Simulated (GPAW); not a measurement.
# Polarising honeycomb SnTe monolayer with a field along the normal

The dipole of the cell at several fields, atoms fixed. What does the strongest field give, and what length does the slope stand for?

**Method.** GPAW 26.7.0, plane waves (400 eV), PAW setups, PBE, 9×9 mesh, a dipole layer in the vacuum; geometry relaxed without an applied field with GPAW. The cell's area is 15.10 Å², and e/ε0 = 180.95 V Å.

What came out, but for one run:

| field (V/Å) | dipole (e Å) |
| --- | --- |
| −0.2 | −0.0308 |
| −0.1 | 0.0069 |
| −0.05 | 0.0258 |
| 0.05 | 0.0634 |
| 0.1 | 0.0821 |
| 0.2 | 0.1196 |
| 0.3 | ? |

**Question.** What is the dipole at 0.3 V/Å?

A: A line through the 6 points has the slope α = 0.376 e Å per V/Å and the intercept p₀ = 0.0445 e Å (r.m.s. residual 8.2e−05). At 0.3 V/Å it gives p = 0.0445 + 0.376 × 0.3 = 0.1573 e Å; the run gives 0.1571 e Å, so the response stays linear to 0.2 % of the induced part. Dividing by ε0 and the area: α/(ε0 A) = 0.376 × 180.95 / 15.10 = 4.51 Å, against 1.69 Å between the outer nuclei. For a gapped layer this length is t(1 − 1/ε), so it fixes ε only once a thickness t is chosen.

Caveats: This is the electronic response alone; ions that move would add to it in polar layers. No run was spin-polarised, so magnetic states weren't tested. Spin-orbit coupling is left out, which matters for the heavier atoms here. Layers with unlike faces were relaxed with their cell in a fully periodic cell without the dipole layer, so their atoms felt a small spurious field.

Measured cost of this study's runs, whether or not they are used above (GPAW, PBE, SnTe, 2 atoms, k-mesh 9×9), all on 1 thread of Arm Neoverse V2, shared host:

| run | cutoff | runs | wall time |
| --- | --- | --- | --- |
| relaxation | 600 eV | 1 | 65 s |
| whole script | 400 eV | 8 | 13 to 55 s each |
